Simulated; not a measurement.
# CO on Ti(0001): change of the work function, part 3 of 6

Wanted: Δφ(θ) for CO/Ti(0001), starting from the bridge site.

Plane-wave DFT, PBE, built-in PAW.

So far, work function, upper face (eV): step 2 (the clean slab) 4.37; step 3 (38 atoms, coverage 0.111 ML, cell 3x3) 4.78.

### Step 4. The covered slab, k-mesh 6×6×1, coverage 0.25 ML

System of this step: CO/Ti(0001). The cell holds 18 atoms: 16 Ti, 1 C and 1 O. Its edges and angles: a = 5.900 Å, b = 5.900 Å, c = 27.924 Å, α = 90.0°, β = 90.0°, γ = 60.0°. Vacuum lies along c.

Another coverage, to see how the dipoles act on each other as their distance changes.

Contents of input.yaml:

```yaml
crystal:
  lattice:
    - [5.9, 0.0, 0.0]
    - [2.95, 5.1095498824, 0.0]
    - [0.0, 0.0, 27.9235530882]
  atoms:
    - { symbol: Ti, position: [0.3333333333, 0.3333333333, 0.3223085533] }
    - { symbol: Ti, position: [0.0, 0.0, 0.4061911449] }
    - { symbol: Ti, position: [0.3333333333, 0.3333333333, 0.4925090933] }
    - { symbol: Ti, position: [0.0, 0.0, 0.5701738109] }
    - { symbol: Ti, position: [0.3333333333, 0.8333333333, 0.3223085533] }
    - { symbol: Ti, position: [0.0, 0.5, 0.4061911449] }
    - { symbol: Ti, position: [0.3333333333, 0.8333333333, 0.4925090933] }
    - { symbol: Ti, position: [0.0, 0.5, 0.5701738109] }
    - { symbol: Ti, position: [0.8333333333, 0.3333333333, 0.3223085533] }
    - { symbol: Ti, position: [0.5, 0.0, 0.4061911449] }
    - { symbol: Ti, position: [0.8333333333, 0.3333333333, 0.4925090933] }
    - { symbol: Ti, position: [0.5, 0.0, 0.5701738109] }
    - { symbol: Ti, position: [0.8333333333, 0.8333333333, 0.3223085533] }
    - { symbol: Ti, position: [0.5, 0.5, 0.4061911449] }
    - { symbol: Ti, position: [0.8333333333, 0.8333333333, 0.4925090933] }
    - { symbol: Ti, position: [0.5, 0.5, 0.5701738109] }
    - { symbol: C, position: [0.25, 0.0, 0.6361494553] }
    - { symbol: O, position: [0.25, 0.0, 0.6776914467] }
kpoints:
  mp_grid: { grid: [6, 6, 1] }
hamiltonian:
  xc: pbe
scf:
  occupations: { method: fermi_dirac, width: 0.1 }
  convergence: { dr2_threshold: 1.0e-08 }
efield:
  axis: 3
  dipole_correction: true
  ramp_position: 0.97
  ramp_width: 0.06
relax:
  f_tol: 0.02
  max_steps: 60
  constraints: [{ sites: [0, 1, 4, 5, 8, 9, 12, 13] }]
output:
  bader: true
  dos: { projected: true, e_range: [-8, 4] }
  write_potential: true
  write_density: true
  volumetric_format: npy
  elf: true
```

Run with:

```
> dft run input.yaml --threads 4 --pin off --max-ram 12288MiB --backend cpu --events-out ev --progress --plain --runs-dir out
```

Numbers of over 12 decimals in the logs are rounded to 6 here.

What it wrote:

```text
[...]
Crystal: 18 atoms, lattice volume = 841.793 Å³
Basis set: ecut = 420 eV, 16329 PW (Γ), exchange–correlation on 80×80×384 points (8 copies of the dense FFT grid, shifted against one another)
Bands: 122, of which v1, the nominal top of the filled ones, is band 101 counted from 1 (100 counted from 0)
Symmetry: 2 space group operations
[...]
k-points: 13 of 36 (time reversal used)
[...]
SCF iter   1: F=—  HF=-40805.644291 eV  |F-HF|=—  |Δ(HF+E_count)|=         —  Δρ=7.24e-3  dr2=2.99e0  ethr=1.77e-3  p=-0.145 e·Å  D=-3.11e-2 V/Å  ΔV_dip=0.87 eV  dr2_dipole=6.73e-1  V_vac-E_F(+/−)=4.97/4.10 eV  ⟨swp⟩=9.4  Hψ=7442  notcnv=0
[...]
SCF iter  10: F=-40805.588678 eV  HF=-40805.588678 eV  |F-HF|=1.79e-8  |Δ(HF+E_count)|=   1.29e-7  Δρ=5.68e-7  dr2=4.72e-9  ethr=4.95e-12  p=-0.089 e·Å  D=-1.90e-2 V/Å  ΔV_dip=0.53 eV  dr2_dipole=5.76e-11  V_vac-E_F(+/−)=4.95/4.42 eV  ⟨swp⟩=12.5  Hψ=12452  notcnv=0
SCF 1 converged in 10 iterations: F = -40805.588678 eV  dr2 = 4.72e-9
[...]
relax step   1: F+E_penalty+E_count = -40805.58867782 eV  Δ(F+E_penalty+E_count) = +0.000e0 eV  max|allowed force component| = 1.835e0 eV/Å  Δτ_max = 0.0000 Å  (10 SCF iters, accepted)
[...]
SCF iter  11: F=-40805.661716 eV  HF=-40805.661716 eV  |F-HF|=6.49e-9  |Δ(HF+E_count)|=   3.77e-8  Δρ=2.59e-7  dr2=1.06e-9  ethr=4.95e-12  p=-0.135 e·Å  D=-2.90e-2 V/Å  ΔV_dip=0.81 eV  dr2_dipole=9.44e-11  V_vac-E_F(+/−)=5.22/4.41 eV  ⟨swp⟩=10.2  Hψ=9426  notcnv=0
SCF 2 converged in 11 iterations: F = -40805.661716 eV  dr2 = 1.06e-9
relax step   2: F+E_penalty+E_count = -40805.66171648 eV  Δ(F+E_penalty+E_count) = -7.304e-2 eV  max|allowed force component| = 1.614e0 eV/Å  Δτ_max = 0.1902 Å  (11 SCF iters, accepted)
[...]
SCF iter  10: F=-40805.747482 eV  HF=-40805.747482 eV  |F-HF|=1.27e-8  |Δ(HF+E_count)|=   3.66e-8  Δρ=6.11e-7  dr2=6.11e-9  ethr=4.95e-12  p=-0.139 e·Å  D=-2.99e-2 V/Å  ΔV_dip=0.83 eV  dr2_dipole=1.38e-11  V_vac-E_F(+/−)=5.25/4.41 eV  ⟨swp⟩=10.5  Hψ=10968  notcnv=0
SCF 3 converged in 10 iterations: F = -40805.747482 eV  dr2 = 6.11e-9
relax step   3: F+E_penalty+E_count = -40805.74748242 eV  Δ(F+E_penalty+E_count) = -8.577e-2 eV  max|allowed force component| = 1.375e0 eV/Å  Δτ_max = 0.1945 Å  (10 SCF iters, accepted)
[...]
relax step   4: F+E_penalty+E_count = -40805.83974247 eV  Δ(F+E_penalty+E_count) = -9.226e-2 eV  max|allowed force component| = 6.458e-1 eV/Å  Δτ_max = 0.2000 Å  (10 SCF iters, accepted)
[...]
relax step   5: F+E_penalty+E_count = -40805.92442647 eV  Δ(F+E_penalty+E_count) = -8.468e-2 eV  max|allowed force component| = 2.271e-1 eV/Å  Δτ_max = 0.1961 Å  (10 SCF iters, accepted)
[...]
relax step   6: F+E_penalty+E_count = -40805.97777218 eV  Δ(F+E_penalty+E_count) = -5.335e-2 eV  max|allowed force component| = 1.055e-1 eV/Å  Δτ_max = 0.2000 Å  (10 SCF iters, accepted)
[...]
relax step   7: F+E_penalty+E_count = -40805.99642472 eV  Δ(F+E_penalty+E_count) = -1.865e-2 eV  max|allowed force component| = 3.643e-2 eV/Å  Δτ_max = 0.1687 Å  (9 SCF iters, accepted)
SCF iter   1: F=—  HF=-40806.005614 eV  |F-HF|=—  |Δ(HF+E_count)|=         —  Δρ=2.20e-3  dr2=4.01e-2  ethr=2.87e-4  p=-0.138 e·Å  D=-2.96e-2 V/Å  ΔV_dip=0.83 eV  dr2_dipole=1.31e-3  V_vac-E_F(+/−)=5.24/4.42 eV  ⟨swp⟩=3.9  Hψ=3069  notcnv=0
[...]
SCF iter   9: F=-40805.997565 eV  HF=-40805.997565 eV  |F-HF|=2.12e-8  |Δ(HF+E_count)|=   2.42e-8  Δρ=4.22e-7  dr2=3.60e-9  ethr=4.95e-12  p=-0.138 e·Å  D=-2.97e-2 V/Å  ΔV_dip=0.83 eV  dr2_dipole=2.63e-10  V_vac-E_F(+/−)=5.24/4.42 eV  ⟨swp⟩=10.2  Hψ=10696  notcnv=0
SCF 8 converged in 9 iterations: F = -40805.997565 eV  dr2 = 3.60e-9
relax step   8: F+E_penalty+E_count = -40805.99756523 eV  Δ(F+E_penalty+E_count) = -1.141e-3 eV  max|allowed force component| = 1.960e-2 eV/Å  Δτ_max = 0.0581 Å  (9 SCF iters, accepted)
[...]
SCF converged after 9 iterations
Free energy (F): -40805.997565 eV
[...]
Internal energy: -40805.043735 eV  (E = F + TS)
E sigma→0 (E₀):  -40805.520650 eV
Entropy (-TS):   -0.953830 eV (-52.991 meV/atom)
Fermi energy:    1.526011 eV
Dipole field:    D = -0.029661 V/Å  (p = -0.137983 e·Å, saw-weighted, corrected)
Work function:   Φ+ = 5.2439 eV   Φ− = 4.4157 eV
[...]
--- Forces (eV/Å), atoms counted from 1 ---
  atom   1  Ti     0.01151569    -0.00603307     0.60967498
  atom   2  Ti    -0.08509765     0.05142562    -0.64967469
  atom   3  Ti     0.00430100    -0.00174779     0.00033882
  atom   4  Ti    -0.00124886     0.00132587    -0.00212971
  atom   5  Ti     0.00000000     0.00034142     0.53720188
  atom   6  Ti     0.00000000     0.00264372    -0.42380377
  atom   7  Ti     0.00000000     0.00098669     0.00600774
  atom   8  Ti     0.00000000    -0.00196712     0.00336440
  atom   9  Ti    -0.01151569    -0.00603307     0.60967498
  atom  10  Ti     0.08509765     0.05142562    -0.64967469
  atom  11  Ti    -0.00430100    -0.00174779     0.00033882
  atom  12  Ti     0.00124886     0.00132587    -0.00212971
  atom  13  Ti     0.00000000     0.01369887     0.60984808
  atom  14  Ti     0.00000000    -0.09851241    -0.64855465
  atom  15  Ti     0.00000000    -0.00171011    -0.00065391
  atom  16  Ti     0.00000000    -0.00901975    -0.00630310
  atom  17  C      0.00000000     0.00135305     0.01960077
  atom  18  O      0.00000000     0.00221168    -0.01309803
  max |Σ_I F_I| component: 3.27e-5 eV/Å
--- Band table (eV; the first three rows and the last of 13) ---
  k-point 0: bands = [... 97 lower, 1.6057, 1.8008, 1.8113, 1.8121, 1.9565, 2.0506, 2.1713, 2.1716, ... 17 higher]
  k-point 1: bands = [... 97 lower, 1.5572, 1.7024, 1.7374, 1.7403, 1.8412, 1.8714, 2.0040, 2.0809, ... 17 higher]
  k-point 2: bands = [... 97 lower, 1.3163, 1.4685, 1.5144, 1.5429, 1.5825, 1.6800, 1.7288, 1.7813, ... 17 higher]
  k-point 12: bands = [... 97 lower, 1.1605, 1.1988, 1.2359, 1.3609, 1.4432, 1.4805, 1.5272, 1.5558, ... 17 higher]
--- Relaxed structure (8 steps of the walk, 8 accepted, 0 SCFs on fresh bases) ---
  F+E_penalty+E_count = -40805.99756523 eV   max|allowed force component| = 1.960e-2 eV/Å
  atoms:
    - { symbol: Ti, position: [0.333333, 0.333333, 0.322309] }
    - { symbol: Ti, position: [1.2335811386160039e-17, 0.0, 0.406191] }
    - { symbol: Ti, position: [0.329421, 0.335882, 0.493012] }
    - { symbol: Ti, position: [0.013477, -0.00600756, 0.569557] }
    - { symbol: Ti, position: [0.333333, 0.833333, 0.322309] }
    - { symbol: Ti, position: [0.0, 0.5, 0.406191] }
    - { symbol: Ti, position: [0.332987, 0.834026, 0.488725] }
    - { symbol: Ti, position: [-0.000546686, 0.501093, 0.573280] }
    - { symbol: Ti, position: [0.83333333335, 0.333333, 0.322309] }
    - { symbol: Ti, position: [0.5, 0.0, 0.406191] }
    - { symbol: Ti, position: [0.834697, 0.335882, 0.493012] }
    - { symbol: Ti, position: [0.492530, -0.00600756, 0.569557] }
    - { symbol: Ti, position: [0.83333333335, 0.833333, 0.322309] }
    - { symbol: Ti, position: [0.500000, 0.5, 0.406191] }
    - { symbol: Ti, position: [0.834506, 0.830989, 0.493011] }
    - { symbol: Ti, position: [0.492555, 0.514891, 0.569557] }
    - { symbol: C, position: [0.332941, -0.165882, 0.625633] }
    - { symbol: O, position: [0.333147, -0.166293, 0.668466] }
--- Bader charges: 18 sites ---
  site symbol  charge [e]  shift [e]
     0     Ti     -0.0540     0.0000
     1     Ti      0.0661     0.0000
     2     Ti      0.1500     0.0000
     3     Ti      0.1914     0.0001
     4     Ti     -0.0620     0.0000
     5     Ti      0.0072     0.0000
     6     Ti      0.0738     0.0000
     7     Ti     -0.1316     0.0000
     8     Ti     -0.0540     0.0000
     9     Ti      0.0659     0.0000
    10     Ti      0.1500     0.0000
    11     Ti      0.1914     0.0001
    12     Ti     -0.0539     0.0000
    13     Ti      0.0679     0.0000
    14     Ti      0.1514     0.0000
    15     Ti      0.1915     0.0001
    16      C      0.1097     0.0036
    17      O     -1.0609     0.0040
  estimated error of the sums over rays = 7.0e-4 e
```

Elapsed: 7.5 min, on 4 threads of Arm Neoverse V1, shared host; peak memory 2.9 GiB.

Step by step:

```
step  energy less that of the first step (eV)  largest force component (eV/Å)
   1                                   0.0000                          1.8348
   2                                  -0.0730                          1.6143
   3                                  -0.1588                          1.3745
   4                                  -0.2511                          0.6458
   5                                  -0.3357                          0.2271
   6                                  -0.3891                          0.1055
   7                                  -0.4077                          0.0364
   8                                  -0.4089                          0.0196
```

The run keeps the 2 symmetry operations that it works with, so distortions that break them were not tested.

The atoms that moved most (Å):

```
atom      dx      dy      dz  length
 C17   0.000  -0.848  -0.294   0.897
 O18   0.000  -0.850  -0.258   0.888
 Ti7   0.000   0.004  -0.106   0.106
 Ti8   0.000   0.006   0.087   0.087
Ti16   0.000   0.076  -0.017   0.078
Ti12  -0.062  -0.031  -0.017   0.071
 Ti4   0.062  -0.031  -0.017   0.071
 Ti3  -0.016   0.013   0.014   0.025
```

Final coordinates:

```cif
data_structure
_symmetry_space_group_name_H-M 'P 1'
_symmetry_Int_Tables_number 1
_cell_length_a 5.9000
_cell_length_b 5.9000
_cell_length_c 27.9236
_cell_angle_alpha 90.000
_cell_angle_beta 90.000
_cell_angle_gamma 60.000
_cell_volume 841.79
loop_
_atom_site_label
_atom_site_type_symbol
_atom_site_fract_x
_atom_site_fract_y
_atom_site_fract_z
_atom_site_occupancy
Ti1 Ti 0.33333 0.33333 0.32231 1
Ti2 Ti 0.00000 0.00000 0.40619 1
Ti3 Ti 0.32942 0.33588 0.49301 1
Ti4 Ti 0.01348 0.99399 0.56956 1
Ti5 Ti 0.33333 0.83333 0.32231 1
Ti6 Ti 0.00000 0.50000 0.40619 1
Ti7 Ti 0.33299 0.83403 0.48872 1
Ti8 Ti 0.99945 0.50109 0.57328 1
Ti9 Ti 0.83333 0.33333 0.32231 1
Ti10 Ti 0.50000 0.00000 0.40619 1
Ti11 Ti 0.83470 0.33588 0.49301 1
Ti12 Ti 0.49253 0.99399 0.56956 1
Ti13 Ti 0.83333 0.83333 0.32231 1
Ti14 Ti 0.50000 0.50000 0.40619 1
Ti15 Ti 0.83451 0.83099 0.49301 1
Ti16 Ti 0.49255 0.51489 0.56956 1
C17 C 0.33294 0.83412 0.62563 1
O18 O 0.33315 0.83371 0.66847 1
```

Numbers from this step:

| Property | Result |
| --- | --- |
| energy at zero smearing | -40805.5207 eV |
| work function, upper face | 5.244 eV |
| work function, lower face | 4.416 eV |
| dipole along the normal | -0.1380 e·Å |
| step between the vacuum levels | 0.8282 eV |

The density of states has structure finer than the step of the table below, so its rows give means over 0.25 eV, whole bins alone (the curve runs from -8 to 0.81 eV). Peaks (eV: height): -6.200: 43.6, -6.020: 161, -1.260: 49.5, -0.840: 52.8, -0.660: 55.4, -0.120: 46.7, 0.720: 55.6.

The density of states by energy, zero at the Fermi level; means over each step:

energy (eV), density of states (states/eV a cell) and a bar:
```
    -6.75          0 
    -6.50          0 
    -6.25         10 ########
    -6.00         31 #########################
    -5.75          0 
    -5.50          1 #
    -5.25          1 #
    -5.00          1 #
    -4.75          1 #
    -4.50          2 ##
    -4.25          3 ##
    -4.00          3 ##
    -3.75          4 ###
    -3.50          3 ###
    -3.25          4 ###
    -3.00          6 #####
    -2.75          9 #######
    -2.50          8 ######
    -2.25         16 #############
    -2.00         16 ############
    -1.75         22 ##################
    -1.50         17 ##############
    -1.25         22 #################
    -1.00         20 ################
    -0.75         38 ##############################
    -0.50         14 ###########
    -0.25         27 #####################
     0.00         30 ########################
     0.25         32 #########################
     0.50         33 ##########################
```

Projected DOS per atom over height of the atomic layer and energy from the Fermi level. Layers: Ti4 Ti4 Ti4 Ti4 C O from below.

Ten even steps from '_' (0.0 states/eV) to '@' (8.0 states/eV), each cell a mean:
```
--::::::____
--....::____
::....::____
..::....____
........____
........____
........____
__......____
____________
____________
____________
____________
____________
____________
____________
____________
____________
________**@@
____________
____________
____________
____________
```
Columns: height of the atomic layer (Å) from 9 to 18.7 (not evenly spaced); rows upwards: energy from the Fermi level (eV) from -7.96 to 0.745.

ELF in the ca plane at fractional y = 0.831, with atoms of Ti and C and O within 0.2 Å of it. It is the smooth field of the valence electrons, not physical close to the nuclei.

Values, 9 rows by 16 columns, each cell a mean:
```
0.36 0.35 0.31 0.41 0.34 0.38 0.35 0.29 0.03 0.00 0.00 0.00 0.00 0.00 0.00 0.00
0.45 0.65 0.38 0.40 0.40 0.57 0.63 0.43 0.07 0.00 0.00 0.00 0.00 0.00 0.00 0.00
0.30 0.22 0.28 0.31 0.26 0.27 0.22 0.21 0.02 0.00 0.00 0.00 0.00 0.00 0.00 0.00
0.25 0.21 0.28 0.27 0.36 0.19 0.22 0.22 0.09 0.15 0.02 0.00 0.00 0.00 0.00 0.00
0.27 0.19 0.25 0.27 0.25 0.24 0.24 0.62 0.54 0.60 0.09 0.00 0.00 0.00 0.00 0.00
0.42 0.61 0.37 0.41 0.39 0.55 0.48 0.51 0.66 0.79 0.17 0.00 0.00 0.00 0.00 0.00
0.38 0.46 0.33 0.46 0.35 0.45 0.41 0.62 0.70 0.77 0.15 0.00 0.00 0.00 0.00 0.00
0.25 0.17 0.26 0.22 0.28 0.21 0.22 0.49 0.38 0.45 0.06 0.00 0.00 0.00 0.00 0.00
0.25 0.19 0.28 0.23 0.29 0.18 0.19 0.16 0.04 0.06 0.01 0.00 0.00 0.00 0.00 0.00
```
Columns run along c (16.0 Å, from fractional 0.36 to 0.93 of the cell), rows up along a (5.9 Å). Atoms in or near the plane, at fractional coordinates: Ti at (0.49, 0.33), Ti at (0.49, 0.83), C at (0.63, 0.33), O at (0.67, 0.33).

Valence density in the ca plane at fractional y = 0.831, with atoms of Ti and C and O within 0.2 Å of it. It is the smooth field of the valence electrons, not physical close to the nuclei.

Values in units of 1e0 e/Å³, 9 rows by 16 columns, each cell a mean:
```
0.2 0.2 0.2 2.6 1.8 0.2 0.2 0.0 0.0 0.0 0.0 0.0 0.0 0.0 0.0 0.0
0.3 0.2 0.2 5.6 3.9 0.2 0.2 0.0 0.0 0.0 0.0 0.0 0.0 0.0 0.0 0.0
0.2 0.3 0.2 1.2 0.9 0.2 0.2 0.0 0.0 0.0 0.0 0.0 0.0 0.0 0.0 0.0
0.2 0.5 0.2 0.2 0.2 0.4 0.5 0.1 0.0 0.0 0.0 0.0 0.0 0.0 0.0 0.0
0.2 0.3 0.2 0.9 0.4 0.3 0.4 0.5 0.6 0.2 0.0 0.0 0.0 0.0 0.0 0.0
0.2 0.2 0.3 6.0 2.5 0.2 0.4 1.6 4.2 1.7 0.0 0.0 0.0 0.0 0.0 0.0
0.2 0.2 0.3 4.2 1.7 0.2 0.4 1.2 2.8 1.1 0.0 0.0 0.0 0.0 0.0 0.0
0.2 0.4 0.2 0.3 0.3 0.4 0.4 0.3 0.2 0.1 0.0 0.0 0.0 0.0 0.0 0.0
0.2 0.4 0.2 0.2 0.2 0.3 0.4 0.1 0.0 0.0 0.0 0.0 0.0 0.0 0.0 0.0
```
Columns run along c (16.0 Å, from fractional 0.36 to 0.93 of the cell), rows up along a (5.9 Å). Atoms in or near the plane, at fractional coordinates: Ti at (0.49, 0.33), Ti at (0.49, 0.83), C at (0.63, 0.33), O at (0.67, 0.33).

Electrostatic potential energy in the ca plane at fractional y = 0.831, with atoms of Ti and C and O within 0.2 Å of it. With pseudopotentials it is smooth inside the atoms' cores, unlike the true potential.

Ten even steps from '0' (-37 eV) to '9' (7 eV), each cell a mean:
```
32368888888863236888888999999999999999999999
00047998898730004788889999999999999999999999
00037999998720003789999999999999999999999999
00148888888730014788889999999999999999999999
43478887788864347887788999999999999999999999
77888875678887788876568899999999999999999999
88898864578988888874467899999999999999999999
77788876678887788875568889999999999999999999
32368888888752247887778656767999999999999999
00047898898620015888886101101699999999999999
00037999998510015888886000000599999999999999
00148888888620026888887202212799999999999999
43478887788863357887778767878999999999999999
77888875678887788875568889999999999999999999
88898864578988888874467899999999999999999999
77788876678887778876678999999999999999999999
```
Columns run along c (16.0 Å, from fractional 0.31 to 0.89 of the cell; values clipped at the 3rd and 97th percentile), rows up along a (5.9 Å). Atoms in or near the plane, at fractional coordinates: Ti at (0.32, 0.33), Ti at (0.49, 0.33), Ti at (0.32, 0.83), Ti at (0.49, 0.83), C at (0.63, 0.33), O at (0.67, 0.33).

The relaxation took 8 steps and lowered the energy by 0.41 eV; the largest force on the free atoms ends at 0.020 eV/Å.

By hand: a sheet of dipoles makes a step −p/(ε₀A) in the electron's potential. With e/ε₀ = 180.95 V·Å, p = -0.1380 e·Å and A = 30.15 Å², that is −180.95 × (-0.1380) / 30.15 = +0.828 eV, and the two vacuum levels of the run differ by +0.828 eV.

The covered face has 5.24 eV, +0.87 eV against the clean one; the bare back face has moved by -0.01 eV, a measure of how thin the slab is.

[end of part 3 of 6]

[Logs are printed without paths, hosts, clocks, repeated set-up lines and the standing remarks that a program may print on its own settings, such as how far it seeks lower states.]

[Hosts, paths, dates, database ids (printed as entryN), source tags and the programs' standing remarks are cut or masked in the printed files.]

[Maps of the electrostatic potential energy from the program leave out the sawtooth potential of an applied field or a dipole correction, so their vacuum need not be flat; planar profiles and work functions include it.]

[The density of states shown here was stored with 400 of the rows of the run's finer table, so its peaks can read low, often by over a quarter, or be missed, and its means over a window can be off by a tenth or more.]
